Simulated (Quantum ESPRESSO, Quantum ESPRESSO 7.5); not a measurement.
# ZrO2, fluorite type, strained in the (001) plane: a series in biaxial strain in the plane

Wanted: a table for ZrO2, fluorite type, strained in the (001) plane against biaxial strain in the plane, and what can be fitted to it.

Method: plane-wave DFT, PBE, GBRV ultrasoft pseudopotentials, in Quantum ESPRESSO 7.5.

## (1) Starting point

Symmetry: Fm-3m, No. 225, cubic system. Conventional cell: a = 5.120 Å, b = 5.120 Å, c = 5.120 Å, α = 90.00°, β = 90.00°, γ = 90.00°. Nearest to Zr lie 8 O at 2.22 Å. Nearest to O lie 4 Zr at 2.22 Å. Farther neighbours and most contacts between anions are not listed.

Set-up: The cubic cell is relaxed first; each member is held at its strain in the plane while the axis along [001] relaxes. pwcond (ikind = 0) gives the complex bands along [001] at three points across. Fixed occupations.

Members -2, -1, 0, 1 and 2 took the same steps and show in the table alone.

## (2) Variable-cell relaxation of the reference

The bulk crystal is relaxed in cell and atoms; the members are built on its lattice constants.

Contents of ref.vc.in:

```
&control
  prefix = 'ref.vc'
  outdir = './out'
  pseudo_dir = './pseudo'
  nstep = 40
  forc_conv_thr = 0.001
  calculation = 'vc-relax'
/
&system
  ibrav = 0
  nat = 6
  ntyp = 2
  ecutwfc = 50
  ecutrho = 250
  occupations = 'fixed'
/
&electrons
  conv_thr = 1e-10
  mixing_beta = 0.6
  electron_maxstep = 120
/
&ions
/
&cell
  press_conv_thr = 0.2
/
ATOMIC_SPECIES
  Zr  91.2240  zr_pbe_v1.uspp.F.UPF
  O   15.9990  o_pbe_v1.2.uspp.F.UPF
CELL_PARAMETERS angstrom
  3.62038671967512 0.00000000000000 0.00000000000000
  0.00000000000000 3.62038671967512 0.00000000000000
  0.00000000000000 0.00000000000000 5.12000000000000
ATOMIC_POSITIONS crystal
  Zr  0.000000000000 0.000000000000 0.000000000000
  O   0.500000000000 0.000000000000 0.250000000000
  O   0.000000000000 0.500000000000 0.250000000000
  Zr  0.500000000000 0.500000000000 0.500000000000
  O   0.500000000000 0.000000000000 0.750000000000
  O   0.000000000000 0.500000000000 0.750000000000
K_POINTS automatic
  6 6 6 0 0 0
```

On the command line:

```bash
$ OMP_NUM_THREADS=1 mpirun -n 4 pw.x -nk 4 -in ref.vc.in > ref.vc.out
```

The log of the run:

```text
Program PWSCF v.7.5 starts
[citation notice left out]

     Parallel version (MPI & OpenMP), running on       4 processor cores
     Number of MPI processes:                 4
     Threads/MPI process:                     1

     MPI processes distributed on     1 nodes
[...]
Current dimensions of program PWSCF are:
     Max number of different atomic species (ntypx) = 10
     Max number of k-points (npk) =  40000
     Max angular momentum in pseudopotentials (lmaxx) =  4
     Found identity + ( -0.5000 -0.5000 -0.5000) symmetry
     This is a supercell, fractional translations are disabled
     Message from routine setup:
     using ibrav=0 with symmetry is DISCOURAGED, use correct ibrav instead

     K-points division:     npool     =       4
     Subspace diagonalization in iterative solution of the eigenvalue problem:
     a serial algorithm will be used

     G-vector sticks info
     --------------------
     sticks:   dense  smooth     PW     G-vecs:    dense   smooth      PW
     Sum         941     749    225                30149    21695    3609

     Using Slab Decomposition

     bravais-lattice index     =            0
     lattice parameter (alat)  =       6.8415  a.u.
     unit-cell volume          =     452.8731 (a.u.)^3
     number of atoms/cell      =            6
     number of atomic types    =            2
     number of electrons       =        48.00
     number of Kohn-Sham states=           24
     kinetic-energy cutoff     =      50.0000  Ry
     charge density cutoff     =     250.0000  Ry
     scf convergence threshold =      1.0E-10
     mixing beta               =       0.6000
     number of iterations used =            8  plain     mixing
     energy convergence thresh.=      1.0E-04
     force convergence thresh. =      1.0E-03
     press convergence thresh. =      2.0E-01
     Exchange-correlation= SLA  PW   PBE  PBE
                           (   1   4   3   4   0   0   0)
     nstep                     =           40

     celldm(1)=   6.841539  celldm(2)=   0.000000  celldm(3)=   0.000000
     celldm(4)=   0.000000  celldm(5)=   0.000000  celldm(6)=   0.000000

     crystal axes: (cart. coord. in units of alat)
               a(1) = (   1.000000   0.000000   0.000000 )
               a(2) = (   0.000000   1.000000   0.000000 )
               a(3) = (   0.000000   0.000000   1.414214 )

     reciprocal axes: (cart. coord. in units 2 pi/alat)
               b(1) = (  1.000000  0.000000  0.000000 )
               b(2) = (  0.000000  1.000000  0.000000 )
               b(3) = (  0.000000  0.000000  0.707107 )

     PseudoPot. # 1 for Zr read from file:
     ./pseudo/zr_pbe_v1.uspp.F.UPF
     Pseudo is Ultrasoft + core correction, Zval = 12.0
     Generated by new atomic code, or converted to UPF format
     Using radial grid of  887 points,  6 beta functions with:
                l(1) =   0
                l(2) =   0
                l(3) =   1
                l(4) =   1
                l(5) =   2
                l(6) =   2
     Q(r) pseudized with  6 coefficients,  rinner =    1.200   1.200   1.200
                                                       1.200   1.200

     PseudoPot. # 2 for O  read from file:
     ./pseudo/o_pbe_v1.2.uspp.F.UPF
     Pseudo is Ultrasoft + core correction, Zval =  6.0
     Generated by new atomic code, or converted to UPF format
     Using radial grid of  737 points,  5 beta functions with:
                l(1) =   0
                l(2) =   0
                l(3) =   1
                l(4) =   1
                l(5) =   2
     Q(r) pseudized with  8 coefficients,  rinner =    0.900   0.900   0.900
                                                       0.900   0.900

     atomic species   valence    mass     pseudopotential
     Zr               12.00    91.22400     Zr( 1.00)
     O                 6.00    15.99900     O ( 1.00)

     16 Sym. Ops., with inversion, found

   Cartesian axes

     site n.     atom                  positions (alat units)
         1        Zr     tau(   1) = (   0.0000000   0.0000000   0.0000000  )
         2        O      tau(   2) = (   0.5000000   0.0000000   0.3535534  )
         3        O      tau(   3) = (   0.0000000   0.5000000   0.3535534  )
         4        Zr     tau(   4) = (   0.5000000   0.5000000   0.7071068  )
         5        O      tau(   5) = (   0.5000000   0.0000000   1.0606602  )
         6        O      tau(   6) = (   0.0000000   0.5000000   1.0606602  )

     number of k points=    40
                       cart. coord. in units 2pi/alat
        k(    1) = (   0.0000000   0.0000000   0.0000000), wk =   0.0092593
        k(    2) = (   0.0000000   0.0000000   0.1178511), wk =   0.0185185
        k(    3) = (   0.0000000   0.0000000   0.2357023), wk =   0.0185185
        k(    4) = (   0.0000000   0.0000000  -0.3535534), wk =   0.0092593
        k(    5) = (   0.0000000   0.1666667   0.0000000), wk =   0.0370370
        k(    6) = (   0.0000000   0.1666667   0.1178511), wk =   0.0740741
        k(    7) = (   0.0000000   0.1666667   0.2357023), wk =   0.0740741
        k(    8) = (   0.0000000   0.1666667  -0.3535534), wk =   0.0370370
        k(    9) = (   0.0000000   0.3333333   0.0000000), wk =   0.0370370
        k(   10) = (   0.0000000   0.3333333   0.1178511), wk =   0.0740741
[...]
k(   40) = (  -0.5000000  -0.5000000  -0.3535534), wk =   0.0092593

     Dense  grid:    30149 G-vectors     FFT dimensions: (  36,  36,  50)

     Smooth grid:    21695 G-vectors     FFT dimensions: (  32,  32,  45)

     Estimated max dynamical RAM per process >      60.73 MB

     Estimated total dynamical RAM >     220.85 MB

     Check: negative core charge=   -0.000005

     Initial potential from superposition of free atoms

     starting charge      47.9957, renormalised to      48.0000

     negative rho (up, down):  1.197E-01 0.000E+00
     Starting wfcs are   42 randomized atomic wfcs

     total cpu time spent up to now is        1.4 secs

     per-process dynamical memory:    42.5 Mb

     Self-consistent Calculation

     iteration #  1     ecut=    50.00 Ry     beta= 0.60
     Davidson diagonalization with overlap
     ethr =  1.00E-02,  avg # of iterations =  1.5

     negative rho (up, down):  1.233E-01 0.000E+00

     total cpu time spent up to now is        1.9 secs

     total energy              =    -327.37821114 Ry
     estimated scf accuracy    <       2.32855044 Ry

     iteration #  2     ecut=    50.00 Ry     beta= 0.60
[...]
negative rho (up, down):  1.249E-01 0.000E+00

[...]
reciprocal axes: (cart. coord. in units 2 pi/alat)
               b(1) = (  1.000935  0.000000  0.000000 )
               b(2) = (  0.000000  1.000935  0.000000 )
               b(3) = (  0.000000  0.000000  0.707769 )

     PseudoPot. # 1 for Zr read from file:
     ./pseudo/zr_pbe_v1.uspp.F.UPF
     Pseudo is Ultrasoft + core correction, Zval = 12.0
     Generated by new atomic code, or converted to UPF format
     Using radial grid of  887 points,  6 beta functions with:
                l(1) =   0
                l(2) =   0
                l(3) =   1
                l(4) =   1
                l(5) =   2
                l(6) =   2
     Q(r) pseudized with  6 coefficients,  rinner =    1.200   1.200   1.200
                                                       1.200   1.200

     PseudoPot. # 2 for O  read from file:
     ./pseudo/o_pbe_v1.2.uspp.F.UPF
     Pseudo is Ultrasoft + core correction, Zval =  6.0
     Generated by new atomic code, or converted to UPF format
     Using radial grid of  737 points,  5 beta functions with:
                l(1) =   0
                l(2) =   0
                l(3) =   1
                l(4) =   1
                l(5) =   2
     Q(r) pseudized with  8 coefficients,  rinner =    0.900   0.900   0.900
                                                       0.900   0.900

     atomic species   valence    mass     pseudopotential
     Zr               12.00    91.22400     Zr( 1.00)
     O                 6.00    15.99900     O ( 1.00)

     16 Sym. Ops., with inversion, found

   Cartesian axes

     site n.     atom                  positions (alat units)
         1        Zr     tau(   1) = (   0.0000000   0.0000000   0.0000000  )
         2        O      tau(   2) = (   0.4995328   0.0000000   0.3532225  )
         3        O      tau(   3) = (   0.0000000   0.4995328   0.3532225  )
         4        Zr     tau(   4) = (   0.4995328   0.4995328   0.7064450  )
         5        O      tau(   5) = (   0.4995328   0.0000000   1.0596675  )
         6        O      tau(   6) = (   0.0000000   0.4995328   1.0596675  )

     number of k points=    40
                       cart. coord. in units 2pi/alat
        k(    1) = (   0.0000000   0.0000000   0.0000000), wk =   0.0092593
        k(    2) = (   0.0000000   0.0000000   0.1179615), wk =   0.0185185
        k(    3) = (   0.0000000   0.0000000   0.2359231), wk =   0.0185185
        k(    4) = (   0.0000000   0.0000000  -0.3538846), wk =   0.0092593
        k(    5) = (   0.0000000   0.1668226   0.0000000), wk =   0.0370370
        k(    6) = (   0.0000000   0.1668226   0.1179615), wk =   0.0740741
        k(    7) = (   0.0000000   0.1668226   0.2359231), wk =   0.0740741
        k(    8) = (   0.0000000   0.1668226  -0.3538846), wk =   0.0370370
        k(    9) = (   0.0000000   0.3336451   0.0000000), wk =   0.0370370
        k(   10) = (   0.0000000   0.3336451   0.1179615), wk =   0.0740741
[...]
k(   40) = (  -0.5004677  -0.5004677  -0.3538846), wk =   0.0092593

     Dense  grid:    30125 G-vectors     FFT dimensions: (  36,  36,  50)

     Smooth grid:    21615 G-vectors     FFT dimensions: (  32,  32,  45)

     Estimated max dynamical RAM per process >      61.12 MB

     Estimated total dynamical RAM >     222.41 MB

     Check: negative core charge=   -0.000004

     Initial potential from superposition of free atoms

     starting charge      47.9957, renormalised to      48.0000

     negative rho (up, down):  1.196E-01 0.000E+00
     Starting wfcs are   42 randomized atomic wfcs

     total cpu time spent up to now is       23.5 secs

     per-process dynamical memory:    50.6 Mb

     Self-consistent Calculation

     iteration #  1     ecut=    50.00 Ry     beta= 0.60
     Davidson diagonalization with overlap
     ethr =  1.00E-06,  avg # of iterations =  6.0

     negative rho (up, down):  1.231E-01 0.000E+00

     total cpu time spent up to now is       24.5 secs

     total energy              =    -327.42407453 Ry
     estimated scf accuracy    <       2.27586593 Ry

[...]
iteration # 25     ecut=    50.00 Ry     beta= 0.60
[...]
negative rho (up, down):  1.274E-01 0.000E+00

[...]
End of self-consistent calculation

          k = 0.0000 0.0000 0.0000 (  2725 PWs)   bands (ev):

   -36.1576 -36.0999 -14.6619 -14.1381 -14.1381 -13.9741 -13.9741 -13.9741
    -6.0859  -4.7471  -4.0458  -3.5689   6.1718   6.8618   6.8619   6.8619
     8.8846   8.8846  10.5191  10.5191  11.4800  11.4800  11.4800  12.0065

          k = 0.0000 0.0000 0.1180 (  2706 PWs)   bands (ev):

   -36.1538 -36.1038 -14.6216 -14.1273 -14.1273 -14.0273 -13.9852 -13.9852
    -5.9567  -4.6810  -4.1966  -3.6647   6.4421   6.9417   6.9417   7.1359
     8.6012   8.6012  10.7663  10.7663  10.8924  11.4850  11.4983  11.4983

          k = 0.0000 0.0000 0.2359 (  2682 PWs)   bands (ev):

   -36.1432 -36.1143 -14.5081 -14.1665 -14.0975 -14.0975 -14.0155 -14.0155
    -5.6019  -4.5931  -4.4928  -3.9107   7.1795   7.1795   7.2012   7.9032
     8.0693   8.0693   9.6477  10.3188  11.1699  11.1699  11.5147  11.5147

          k = 0.0000 0.0000-0.3539 (  2710 PWs)   bands (ev):

   -36.1288 -36.1288 -14.3437 -14.3437 -14.0567 -14.0567 -14.0567 -14.0567
    -5.1075  -5.1075  -4.2159  -4.2159   7.5655   7.5655   7.5655   7.5655
     8.3255   8.3255   9.0274   9.0274  11.4329  11.4329  11.4329  11.4329

          k = 0.0000 0.1668 0.0000 (  2695 PWs)   bands (ev):

   -36.1502 -36.1001 -14.5978 -14.2231 -14.1233 -14.0875 -13.9982 -13.9811
    -5.8397  -4.6609  -4.1257  -3.7471   6.4578   7.0063   7.0542   7.3591
     8.6264   8.9133  10.1961  10.6601  10.8929  10.9904  11.5155  11.8835

          k = 0.0000 0.1668 0.1180 (  2697 PWs)   bands (ev):

   -36.1468 -36.1035 -14.5739 -14.2011 -14.1480 -14.1138 -13.9907 -13.9907
    -5.7362  -4.6224  -4.2387  -3.8157   6.7015   7.1152   7.1152   7.5549
     8.4821   8.6056  10.4865  10.7689  10.8823  11.0437  11.0437  11.4211

[...]
highest occupied level (ev):    12.0065

!    total energy              =    -328.40569641 Ry
     estimated scf accuracy    <          8.0E-13 Ry

     The total energy is the sum of the following terms:
     one-electron contribution =     -49.19393231 Ry
     hartree contribution      =      54.84342003 Ry
     xc contribution           =     -65.13293769 Ry
     ewald contribution        =    -268.92224643 Ry

     convergence has been achieved in  25 iterations

     negative rho (up, down):  1.274E-01 0.000E+00

     Forces acting on atoms (cartesian axes, Ry/au):

     atom    1 type  1   force =     0.00000000    0.00000000    0.00000000
     atom    2 type  2   force =     0.00000000    0.00000000    0.00000000
     atom    3 type  2   force =     0.00000000    0.00000000    0.00000000
     atom    4 type  1   force =     0.00000000    0.00000000    0.00000000
     atom    5 type  2   force =     0.00000000    0.00000000   -0.00000000
     atom    6 type  2   force =     0.00000000    0.00000000   -0.00000000

     Total force =     0.000000     Total SCF correction =     0.000000
     SCF correction compared to forces is large: reduce conv_thr to get better values

     Computing stress (Cartesian axis) and pressure

     negative rho (up, down):  1.274E-01 0.000E+00
          total   stress  (Ry/bohr**3)                   (kbar)     P=       -0.00
  -0.00000000   0.00000000   0.00000000           -0.00        0.00        0.00
   0.00000000  -0.00000000   0.00000000            0.00       -0.00        0.00
   0.00000000   0.00000000  -0.00000001            0.00        0.00       -0.00

[...]
=------------------------------------------------------------------------------=
   JOB DONE.
=------------------------------------------------------------------------------=
```

The job ended after 39 s (4 MPI ranks of AMD EPYC 9R14 (Zen 4), shared host; peak memory 0.42 GiB; 2.6 min of CPU time).

Little changed from the start: no atom moved by 0.005 Å and no cell edge by 0.1 %.

 The last row is no step: it is a fresh SCF in the final cell with a new plane-wave basis, +0 meV from the row before.

This step gave:

```
free energy                    : -4468.1871 eV
valence top, on the run's zero : 12.01 eV
```

(Part 1 of 7 ends here.)

[Logs are printed without paths, hosts, clocks, repeated set-up lines and the standing remarks that a program may print on its own settings, such as how far it seeks lower states.]

[Hosts, paths, dates, database ids (printed as entryN), source tags and the programs' standing remarks are cut or masked in the printed files.]

[Maps of the electrostatic potential energy from the unnamed code leave out the sawtooth potential of an applied field or a dipole correction, so their vacuum need not be flat; planar profiles and work functions include it.]
